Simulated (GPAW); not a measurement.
Entries from a set of simulations; values are calculated unless marked as measured.

```
YI3 monolayer: simulated STM images
1.0
     7.70849    0.00000    0.00000
    -3.85424    6.67575    0.00000
     0.00000    0.00000   21.53220
I Y
6 2
Direct
  0.64233 0.00000 0.41798
  0.00000 0.64233 0.41798
  0.35767 0.35767 0.41798
  0.35767 0.00000 0.58202
  0.00000 0.35767 0.58202
  0.64233 0.64233 0.58202
  0.33333 0.66667 0.50000
  0.66667 0.33333 0.50000
# method: GPAW, PAW setups; slab in vacuum (and 1 further level or step)
# program: GPAW 26.7.0
# settings of one run: mode pw, cutoff 400 eV, PBE, k mesh (6, 6), fermi-dirac smearing, smearing width 0.05 eV, nbands 160, dipole on, probe 6.8 Å, height 3.5 Å, vac 9 Å, STM (-2, -1, 1.5) V
# cost: 2 runs, 1.5 h in all on 1 thread of Arm Neoverse V1, shared host (the runs of this entry)
# notes: The images are of Tersoff-Hamann type: an s-wave tip, no tip-sample forces, heights closer than in a microscope. The layer’s cell and atoms come from the relaxation; spin-orbit coupling and temperature are left out.
# work function, upper and lower face (Fermi level placed in the gap by the smearing): 4.904 and 4.898 eV
# ionisation energy from the upper face (highest filled level on the mesh): 6.63 eV
# electron affinity from the upper face (lowest empty Kohn-Sham level on the mesh): 3.48 eV
# dipole along the normal: -9.0e-4 e Å, near the numerical noise
# corrugation at -2 V: 1.76 Å
# corrugation at 1.5 V: 1.07 Å
```

[Logs are printed without paths, hosts, clocks, repeated set-up lines and the standing remarks that a program may print on its own settings, such as how far it seeks lower states.]

[Hosts, paths, dates, database ids (printed as entryN), source tags and the programs' standing remarks are cut or masked in the printed files.]
